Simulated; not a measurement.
# Simulated STM of Fe monolayer on Ir(111), started ferromagnetic

Aim: Tersoff-Hamann images and vacuum spectra of Fe monolayer on Ir(111), started ferromagnetic.

Main program and level: unnamed code; plane-wave DFT, PBE, built-in PAW, in the first sound run; inputs show where later runs differ.

This is a report of a sequence of runs, with most program output left out.

## Step 1: The structure

The cell holds 10 atoms: 8 Ir and 2 Fe. Its edges and angles: a = 5.431 Å, b = 2.715 Å, c = 25.783 Å, α = 90.0°, β = 90.0°, γ = 60.0°. Vacuum lies along c.

## Step 2: Relaxation

The structure is relaxed first, because levels and dipoles at a surface follow the positions of the outer atoms.

File input.yaml:

```yaml
crystal:
  lattice:
    - [5.4305800795, 0.0, 0.0]
    - [1.3576450199, 2.3515101531, 0.0]
    - [0.0, 0.0, 25.783192793]
  atoms:
    - { symbol: Ir, position: [0.33333333, 0.66666667, 0.3296721267] }
    - { symbol: Ir, position: [0.83333333, 0.66666667, 0.3296721267] }
    - { symbol: Ir, position: [0.0, 0.0, 0.4156593452] }
    - { symbol: Ir, position: [0.5, 0.0, 0.4156593452] }
    - { symbol: Ir, position: [0.16666667, 0.33333333, 0.5016465638] }
    - { symbol: Ir, position: [0.66666667, 0.33333333, 0.5016465638] }
    - { symbol: Ir, position: [0.33333333, 0.66666667, 0.5876337823] }
    - { symbol: Ir, position: [0.83333333, 0.66666667, 0.5876337823] }
    - { symbol: Fe, position: [0.0, 0.0, 0.6703278733], spin: 3.0 }
    - { symbol: Fe, position: [0.5, 0.0, 0.6703278733], spin: 3.0 }
magnetization:
  spin_polarized: true
kpoints:
  mp_grid: { grid: [6, 12, 1] }
hamiltonian:
  xc: pbe
scf:
  occupations: { method: fermi_dirac, width: 0.1 }
  convergence: { dr2_threshold: 1.0e-08 }
efield:
  axis: 3
  dipole_correction: true
  ramp_position: 0.97
  ramp_width: 0.06
relax:
  f_tol: 0.015
  max_steps: 90
  constraints: [{ sites: [0, 1, 2, 3] }]
output:
  write_potential: true
  write_density: true
  volumetric_format: npy
```

On the command line:

```
$ dft run input.yaml --threads 4 --pin off --max-ram 6144MiB --backend cpu --events-out ev --progress --plain --runs-dir out
```

The job ended after 5.1 min (4 threads of Arm Neoverse V1, shared host; peak memory 1.8 GiB; 20 min of CPU time).

The steps of the relaxation:

```
step  energy less that of the first step (eV)  largest force component (eV/Å)
   1                                   0.0000                          0.6613
   2                                  -0.0075                          0.2674
   3                                  -0.0308                          0.1568
   4                                  -0.0349                          0.0068
```

Forces are held to the 4 operations that the run works with; a distortion that breaks them can't arise in this run.

The atoms that moved most (Å):

```
atom     dx     dy     dz  length
 Ir7  0.000  0.000  0.060   0.060
 Ir8  0.000  0.000  0.060   0.060
Fe10  0.000  0.000  0.015   0.015
 Fe9  0.000  0.000  0.015   0.015
```

The relaxed structure:

```cif
data_structure
_symmetry_space_group_name_H-M 'P 1'
_symmetry_Int_Tables_number 1
_cell_length_a 5.4306
_cell_length_b 2.7153
_cell_length_c 25.7832
_cell_angle_alpha 90.000
_cell_angle_beta 90.000
_cell_angle_gamma 60.000
_cell_volume 329.25
loop_
_atom_site_label
_atom_site_type_symbol
_atom_site_fract_x
_atom_site_fract_y
_atom_site_fract_z
_atom_site_occupancy
Ir1 Ir 0.33333 0.66667 0.32967 1
Ir2 Ir 0.83333 0.66667 0.32967 1
Ir3 Ir 0.00000 0.00000 0.41566 1
Ir4 Ir 0.50000 0.00000 0.41566 1
Ir5 Ir 0.16667 0.33333 0.50173 1
Ir6 Ir 0.66667 0.33333 0.50173 1
Ir7 Ir 0.33333 0.66667 0.58996 1
Ir8 Ir 0.83333 0.66667 0.58996 1
Fe9 Fe 0.00000 0.00000 0.67090 1
Fe10 Fe 0.50000 0.00000 0.67090 1
```

Numbers from this step:

- energy at zero smearing: -104439.5929 eV
- total moment: 5.659 μB
- work function, upper face: 4.639 eV
- work function, lower face: 5.482 eV
- dipole along the normal: 0.05952 e·Å
- step between the vacuum levels: -0.8434 eV

Site moment by atom:

```
atom  site moment (μB)
 Ir1              0.02
 Ir2              0.02
 Ir3              0.00
 Ir4              0.00
 Ir5             -0.09
 Ir6             -0.09
 Ir7              0.08
 Ir8              0.08
 Fe9              2.80
Fe10              2.80
```

The relaxation took 4 steps and lowered the energy by 0.035 eV; the largest force on the free atoms ends at 0.0068 eV/Å.

The work function of the upper face is 4.64 eV.

## Step 3: Images and spectra

This step: plane-wave DFT, PBE, built-in PAW; Tersoff-Hamann images.

In the Tersoff-Hamann model the current follows the density of the states between the Fermi level and the bias, at the tip's place. That density is a faint tail, so the mesh is dense, empty bands are added and converged tightly, and narrow windows give the spectrum.

File input.yaml:

```yaml
crystal:
  lattice:
    - [5.4305800795, 0.0, 0.0]
    - [1.3576450199, 2.3515101531, 0.0]
    - [0.0, 0.0, 25.783192793]
  atoms:
    - { symbol: Ir, position: [0.33333333, 0.66666667, 0.3296721267] }
    - { symbol: Ir, position: [0.83333333, 0.66666667, 0.3296721267] }
    - { symbol: Ir, position: [0.0, 0.0, 0.4156593452] }
    - { symbol: Ir, position: [0.5, 0.0, 0.4156593452] }
    - { symbol: Ir, position: [0.1666666685, 0.3333333315, 0.5017276179] }
    - { symbol: Ir, position: [0.6666666685, 0.3333333315, 0.5017276179] }
    - { symbol: Ir, position: [0.3333333376, 0.6666666624, 0.5899559911] }
    - { symbol: Ir, position: [0.8333333376, 0.6666666624, 0.5899559911] }
    - { symbol: Fe, position: [5.4e-09, -5.4e-09, 0.6709014369], spin: 3.0 }
    - { symbol: Fe, position: [0.5000000054, -5.4e-09, 0.6709014369], spin: 3.0 }
magnetization:
  spin_polarized: true
kpoints:
  mp_grid: { grid: [12, 24, 1] }
hamiltonian:
  xc: pbe
scf:
  occupations: { method: fermi_dirac, width: 0.05 }
  convergence: { dr2_threshold: 1.0e-09 }
  n_extra_bands: 22
efield:
  axis: 3
  dipole_correction: true
  ramp_position: 0.97
  ramp_width: 0.06
output:
  band_densities:
    - { e_range: [-0.2, 0] }
    - { e_range: [-0.7, 0] }
    - { e_range: [-1.5, 0] }
    - { e_range: [0, 0.2] }
    - { e_range: [0, 0.7] }
    - { e_range: [0, 1.5] }
    - { e_range: [-2.0, -1.8] }
    - { e_range: [-1.8, -1.6] }
    - { e_range: [-1.6, -1.4] }
    - { e_range: [-1.4, -1.2] }
    - { e_range: [-1.2, -1.0] }
    - { e_range: [-1.0, -0.8] }
    - { e_range: [-0.8, -0.6] }
    - { e_range: [-0.6, -0.4] }
    - { e_range: [-0.4, -0.2] }
    - { e_range: [0.2, 0.4] }
    - { e_range: [0.4, 0.6] }
    - { e_range: [0.6, 0.8] }
    - { e_range: [0.8, 1.0] }
    - { e_range: [1.0, 1.2] }
    - { e_range: [1.2, 1.4] }
    - { e_range: [1.4, 1.6] }
    - { e_range: [1.6, 1.8] }
    - { e_range: [1.8, 2.0] }
  band_residual_tolerance: 0.0001
  dos: { projected: true, e_range: [-5, 4] }
  write_potential: true
  write_density: true
  volumetric_format: npy
```

Wall time 9 min (4 threads); peak memory 5.3 GiB.

Numbers from this step:

- energy at zero smearing: -104439.5822 eV
- total moment: 5.581 μB
- work function, upper face: 4.587 eV
- work function, lower face: 5.486 eV
- dipole along the normal: 0.06345 e·Å
- decay constant at -0.2 V: 1.255 Å⁻¹
- decay constant at -0.7 V: 1.187 Å⁻¹
- decay constant at -1.5 V: 1.213 Å⁻¹
- decay constant at +0.2 V: 1.069 Å⁻¹
- decay constant at +0.7 V: 1.068 Å⁻¹
- decay constant at +1.5 V: 1.056 Å⁻¹
- step between the vacuum levels: -0.8991 eV

Tip height over the top atom over a1 and a2. Constant current at the density 4.781e-04 e/Å^3, sample bias +1.5 V.

Values in Å, 12 rows by 16 columns, each cell a mean:
```
3.511 3.510 3.505 3.499 3.496 3.498 3.502 3.508 3.511 3.510 3.505 3.499 3.496 3.498 3.502 3.508
3.509 3.509 3.505 3.500 3.496 3.496 3.499 3.505 3.509 3.509 3.505 3.500 3.496 3.496 3.499 3.505
3.506 3.506 3.504 3.500 3.496 3.494 3.497 3.501 3.506 3.506 3.504 3.500 3.496 3.494 3.497 3.501
3.501 3.502 3.502 3.499 3.496 3.494 3.495 3.498 3.501 3.502 3.502 3.499 3.496 3.494 3.495 3.498
3.498 3.499 3.499 3.498 3.496 3.494 3.494 3.496 3.498 3.499 3.499 3.498 3.496 3.494 3.494 3.496
3.496 3.497 3.497 3.496 3.496 3.495 3.495 3.496 3.496 3.497 3.497 3.496 3.496 3.495 3.495 3.496
3.497 3.496 3.495 3.495 3.496 3.497 3.498 3.498 3.497 3.496 3.495 3.495 3.496 3.497 3.498 3.498
3.499 3.496 3.494 3.494 3.496 3.499 3.501 3.501 3.499 3.496 3.494 3.494 3.496 3.499 3.501 3.501
3.503 3.499 3.496 3.494 3.497 3.500 3.504 3.505 3.503 3.499 3.496 3.494 3.497 3.500 3.504 3.505
3.507 3.502 3.498 3.495 3.497 3.501 3.505 3.508 3.507 3.502 3.498 3.495 3.497 3.501 3.505 3.508
3.510 3.506 3.500 3.497 3.497 3.501 3.506 3.510 3.510 3.506 3.500 3.497 3.497 3.501 3.506 3.510
3.512 3.509 3.503 3.498 3.496 3.499 3.505 3.510 3.512 3.509 3.503 3.498 3.496 3.499 3.505 3.510
```
Columns: a1 from 0 to 0.95; rows upwards: a2 from 0 to 0.95.

Tip height over the top atom over a1 and a2. Constant current at the density 2.544e-05 e/Å^3, sample bias -0.2 V.

Values in Å, 12 rows by 16 columns, each cell a mean:
```
3.451 3.459 3.482 3.505 3.518 3.511 3.492 3.467 3.451 3.459 3.482 3.505 3.518 3.511 3.492 3.467
3.462 3.463 3.481 3.504 3.521 3.520 3.505 3.482 3.462 3.463 3.481 3.504 3.521 3.520 3.505 3.482
3.478 3.473 3.485 3.504 3.523 3.526 3.517 3.498 3.478 3.473 3.485 3.504 3.523 3.526 3.517 3.498
3.496 3.488 3.492 3.506 3.522 3.529 3.525 3.513 3.496 3.488 3.492 3.506 3.522 3.529 3.525 3.513
3.508 3.500 3.501 3.508 3.520 3.527 3.527 3.520 3.508 3.500 3.501 3.508 3.520 3.527 3.527 3.520
3.514 3.509 3.508 3.511 3.517 3.522 3.523 3.520 3.514 3.509 3.508 3.511 3.517 3.522 3.523 3.520
3.512 3.513 3.513 3.513 3.513 3.513 3.512 3.512 3.512 3.513 3.513 3.513 3.513 3.513 3.512 3.512
3.504 3.509 3.513 3.514 3.509 3.504 3.499 3.499 3.504 3.509 3.513 3.514 3.509 3.504 3.499 3.499
3.490 3.501 3.510 3.514 3.507 3.496 3.486 3.483 3.490 3.501 3.510 3.514 3.507 3.496 3.486 3.483
3.471 3.487 3.503 3.512 3.507 3.493 3.476 3.466 3.471 3.487 3.503 3.512 3.507 3.493 3.476 3.466
3.457 3.474 3.495 3.510 3.510 3.495 3.474 3.457 3.457 3.474 3.495 3.510 3.510 3.495 3.474 3.457
3.449 3.464 3.487 3.507 3.514 3.501 3.479 3.457 3.449 3.464 3.487 3.507 3.514 3.501 3.479 3.457
```
Columns: a1 from 0 to 0.95; rows upwards: a2 from 0 to 0.95.

Tip height over the top atom over a1 and a2. Constant current at the density 2.564e-05 e/Å^3, sample bias -0.2 V, tip polarisation 0.4 along the up spin.

Ten even steps from '_' (3.475 Å) to '@' (3.516 Å):
```
____::==##%%%%**--..____::==##%%%%**--..
____::==##%%%%##==::____::==##%%%%##==::
....::==##%%@@%%++--....::==##%%@@%%++--
::..::==##@@@@@@##==::..::==##@@@@@@##==
==----==##@@@@@@%%**==----==##@@@@@@%%**
++====++##@@@@@@@@##++====++##@@@@@@@@##
**++++++##%%@@@@@@%%**++++++##%%@@@@@@%%
##**++**##%%@@@@@@%%##**++**##%%@@@@@@%%
####****##%%@@@@@@%%####****##%%@@@@@@%%
%%########%%%%@@@@%%%%########%%%%@@@@%%
############%%%%%%%%############%%%%%%%%
########################################
**##########****++****##########****++**
++**########**++====++**########**++====
==++**######++==----==++**######++==----
::==++######++==::::::==++######++==::::
..--++**####++--::....--++**####++--::..
__..==**####**==..____..==**####**==..__
__..--++####**==::____..--++####**==::__
____::++##%%##++::______::++##%%##++::__
```
Columns: a1 from 0 to 0.95; rows upwards: a2 from 0 to 0.95.

Tip height over the top atom over a1 and a2. Constant current at the density 1.066e-04 e/Å^3, sample bias -0.7 V.

Ten even steps from '_' (3.478 Å) to '@' (3.512 Å):
```
____::++##%%%%**--..____::++##%%%%**--..
____::++##%%%%##++::____::++##%%%%##++::
....::==##%%@@%%**--....::==##%%@@%%**--
::::::++##%%@@%%##++::::::++##%%@@%%##++
==----++##%%@@@@%%**==----++##%%@@@@%%**
++====++##%%@@@@%%##++====++##%%@@@@%%##
**++++**##%%@@@@@@%%**++++**##%%@@@@@@%%
##******##%%@@@@@@%%##******##%%@@@@@@%%
%%########%%@@@@@@%%%%########%%@@@@@@%%
%%%%####%%%%%%%%%%%%%%%%####%%%%%%%%%%%%
%%%%%%%%%%%%%%%%%%%%%%%%%%%%%%%%%%%%%%%%
##%%%%%%%%%%##########%%%%%%%%%%########
**##%%%%%%%%##********##%%%%%%%%##******
++**##%%%%##**++++++++**##%%%%##**++++++
==++##%%%%##**++----==++##%%%%##**++----
::==**##%%##**==::::::==**##%%##**==::::
..--++##%%%%**==::....--++##%%%%**==::..
__::==**%%%%**==::____::==**%%%%**==::__
__..--**##%%##++::____..--**##%%##++::__
____::++##%%##++::______::++##%%##++::__
```
Columns: a1 from 0 to 0.95; rows upwards: a2 from 0 to 0.95.

Density over a1 and a2. Constant height 3.5 Å over the top atom, sample bias +1.5 V, tip polarisation 0.4 along the up spin.

Values in units of 1e-4 e/Å³, 12 rows by 16 columns, each cell a mean:
```
4.4 4.4 4.4 4.3 4.3 4.3 4.3 4.4 4.4 4.4 4.4 4.3 4.3 4.3 4.3 4.4
4.4 4.4 4.4 4.3 4.3 4.3 4.3 4.4 4.4 4.4 4.4 4.3 4.3 4.3 4.3 4.4
4.4 4.4 4.3 4.3 4.3 4.3 4.3 4.3 4.4 4.4 4.3 4.3 4.3 4.3 4.3 4.3
4.3 4.3 4.3 4.3 4.3 4.3 4.3 4.3 4.3 4.3 4.3 4.3 4.3 4.3 4.3 4.3
4.3 4.3 4.3 4.3 4.3 4.3 4.3 4.3 4.3 4.3 4.3 4.3 4.3 4.3 4.3 4.3
4.3 4.3 4.3 4.3 4.3 4.3 4.3 4.3 4.3 4.3 4.3 4.3 4.3 4.3 4.3 4.3
4.3 4.3 4.3 4.3 4.3 4.3 4.3 4.3 4.3 4.3 4.3 4.3 4.3 4.3 4.3 4.3
4.3 4.3 4.3 4.3 4.3 4.3 4.3 4.3 4.3 4.3 4.3 4.3 4.3 4.3 4.3 4.3
4.3 4.3 4.3 4.3 4.3 4.3 4.3 4.4 4.3 4.3 4.3 4.3 4.3 4.3 4.3 4.4
4.4 4.3 4.3 4.3 4.3 4.3 4.4 4.4 4.4 4.3 4.3 4.3 4.3 4.3 4.4 4.4
4.4 4.4 4.3 4.3 4.3 4.3 4.4 4.4 4.4 4.4 4.3 4.3 4.3 4.3 4.4 4.4
4.4 4.4 4.3 4.3 4.3 4.3 4.4 4.4 4.4 4.4 4.3 4.3 4.3 4.3 4.4 4.4
```
Columns: a1 from 0 to 0.95; rows upwards: a2 from 0 to 0.95.

The local density of states 4 A over the top atom by energy, zero at the Fermi level; values in e/(Å³ eV):

```
energy (eV)  mean over the cell  over the first top atom  over the second top atom  over Fe (atom 9)  over Ir (atom 7)
      -1.90              1.0e-5                   1.0e-5                    1.0e-5            1.0e-5            1.0e-5
      -1.70              1.3e-5                   1.3e-5                    1.3e-5            1.3e-5            1.3e-5
      -1.50              1.2e-5                   1.2e-5                    1.2e-5            1.2e-5            1.2e-5
      -1.30              1.7e-5                   1.8e-5                    1.8e-5            1.8e-5            1.7e-5
      -1.10              3.7e-5                   3.6e-5                    3.6e-5            3.6e-5            3.7e-5
      -0.90              4.2e-5                   4.2e-5                    4.2e-5            4.2e-5            4.2e-5
      -0.70              4.5e-5                   4.5e-5                    4.5e-5            4.5e-5            4.5e-5
      -0.50              3.1e-5                   3.1e-5                    3.1e-5            3.1e-5            3.1e-5
      -0.30              7.3e-5                   7.1e-5                    7.1e-5            7.1e-5            7.4e-5
      -0.10              3.6e-5                   3.4e-5                    3.4e-5            3.4e-5            3.8e-5
       0.10              2.3e-4                   2.3e-4                    2.3e-4            2.3e-4            2.4e-4
       0.30              1.2e-4                   1.2e-4                    1.2e-4            1.2e-4            1.2e-4
       0.50              7.0e-5                   7.1e-5                    7.1e-5            7.1e-5            7.0e-5
       0.70              4.9e-5                   5.0e-5                    5.0e-5            5.0e-5            4.9e-5
       0.90              1.0e-4                   1.1e-4                    1.1e-4            1.1e-4            1.0e-4
       1.10              1.0e-4                   1.1e-4                    1.1e-4            1.1e-4            1.0e-4
       1.30              9.0e-5                   9.4e-5                    9.4e-5            9.4e-5            8.8e-5
       1.50              9.7e-5                   1.0e-4                    1.0e-4            1.0e-4            9.5e-5
       1.70              1.7e-4                   1.7e-4                    1.7e-4            1.7e-4            1.6e-4
       1.90              1.4e-4                   1.4e-4                    1.4e-4            1.4e-4            1.4e-4
```

The spin polarisation of the vacuum states at 4 A by energy, zero at the Fermi level:

```
energy (eV)  mean over the cell  over the first top atom  over the second top atom  over Fe (atom 9)  over Ir (atom 7)
      -1.90               0.489                    0.496                     0.496             0.496             0.487
      -1.70              0.0726                   0.0976                    0.0976            0.0976            0.0525
      -1.50               0.302                    0.319                     0.319             0.319             0.298
      -1.30               0.314                    0.339                     0.339             0.339             0.304
      -1.10              -0.372                   -0.337                    -0.337            -0.337            -0.386
      -0.90               0.599                    0.629                     0.629             0.629             0.588
      -0.70               0.509                    0.535                     0.535             0.535             0.502
      -0.50               0.413                    0.456                     0.456             0.456             0.399
      -0.30               0.560                    0.608                     0.608             0.608             0.531
      -0.10               0.120                    0.231                     0.231             0.231            0.0557
       0.10              -0.760                   -0.757                    -0.757            -0.757            -0.763
       0.30              -0.455                   -0.451                    -0.451            -0.451            -0.459
       0.50               0.313                    0.315                     0.315             0.315             0.313
       0.70              -0.256                   -0.254                    -0.254            -0.254            -0.254
       0.90              0.0707                   0.0641                    0.0641            0.0641            0.0763
       1.10              0.0136                  0.00259                   0.00259           0.00259            0.0232
       1.30               0.241                    0.196                     0.196             0.196             0.263
       1.50              0.0497                   0.0171                    0.0171            0.0171            0.0664
       1.70              0.0794                   0.0661                    0.0661            0.0661            0.0842
       1.90               0.293                    0.297                     0.297             0.297             0.290
```

States from 0 to 0.2 eV. The planar mean of the window's density by height over the top atom:

```
height over the top atom (Å)  planar mean of the window's density (e/Å³)
                        1.50                                     0.00575
                        1.75                                     0.00389
                        2.00                                     0.00253
                        2.25                                     0.00161
                        2.50                                     0.00100
                        2.75                                      6.2e-4
                        3.00                                      3.8e-4
                        3.25                                      2.3e-4
                        3.50                                      1.4e-4
                        3.75                                      8.0e-5
                        4.00                                      4.7e-5
                        4.25                                      2.7e-5
                        4.50                                      1.6e-5
                        4.75                                      9.1e-6
                        5.00                                      5.3e-6
                        5.25                                      3.0e-6
                        5.50                                      1.7e-6
                        5.75                                      9.9e-7
                        6.00                                      5.6e-7
                        6.25                                      3.2e-7
                        6.50                                      1.8e-7
                        6.75                                      1.0e-7
```

Projected DOS per atom over height of the atomic layer and energy from the Fermi level. Layers: Ir2 Ir2 Ir2 Ir2 Fe2 from below.

Ten even steps from '_' (0.16 states/eV) to '@' (2.74 states/eV), each cell a mean:
```
__________
__________
__________
__________
________..
______..==
....::--%%
--====::==
======::::
==----::++
==::::::##
==--::==++
++----==**
==::----**
==::--::++
==::::--@@
**::----%%
##++++==--
++++====..
====++++::
::--====..
------==..
```
Columns: height of the atomic layer (Å) from 8.5 to 17.3; rows upwards: energy from the Fermi level (eV) from -4.97 to 3.92.

Spin density in the ca plane at fractional y = 0.000, with atoms of Ir and Fe within 0.2 Å of it.

Values in e/Å³, 8 rows by 16 columns, each cell a mean:
```
0.0 0.0 0.0 0.0 0.0 0.0 0.0 0.0 0.5 1.4 0.1 0.0 0.0 0.0 0.0 0.0
0.0 0.0 0.0 0.0 0.0 0.0 0.0 0.0 0.0 0.0 0.0 0.0 0.0 0.0 0.0 0.0
0.0 0.0 0.0 0.0 0.0 0.0 0.0 0.0 0.0 0.1 0.0 0.0 0.0 0.0 0.0 0.0
0.0 0.0 0.0 0.0 0.0 0.0 0.0 0.0 0.8 2.5 0.1 0.0 0.0 0.0 0.0 0.0
0.0 0.0 0.0 0.0 0.0 0.0 0.0 0.0 0.5 1.4 0.1 0.0 0.0 0.0 0.0 0.0
0.0 0.0 0.0 0.0 0.0 0.0 0.0 0.0 0.0 0.0 0.0 0.0 0.0 0.0 0.0 0.0
0.0 0.0 0.0 0.0 0.0 0.0 0.0 0.0 0.0 0.1 0.0 0.0 0.0 0.0 0.0 0.0
0.0 0.0 0.0 0.0 0.0 0.0 0.0 0.0 0.8 2.5 0.1 0.0 0.0 0.0 0.0 0.0
```
Columns run along c (16.0 Å, from fractional 0.32 to 0.94 of the cell), rows up along a (5.4 Å). Atoms in or near the plane, at fractional coordinates: Ir at (0.42, 0.00), Ir at (0.42, 0.50), Fe at (0.67, 0.00), Fe at (0.67, 0.50).

[end of part 1 of 2]

[Logs are printed without paths, hosts, clocks, repeated set-up lines and the standing remarks that a program may print on its own settings, such as how far it seeks lower states.]

[Hosts, paths, dates, database ids (printed as entryN), source tags and the programs' standing remarks are cut or masked in the printed files.]
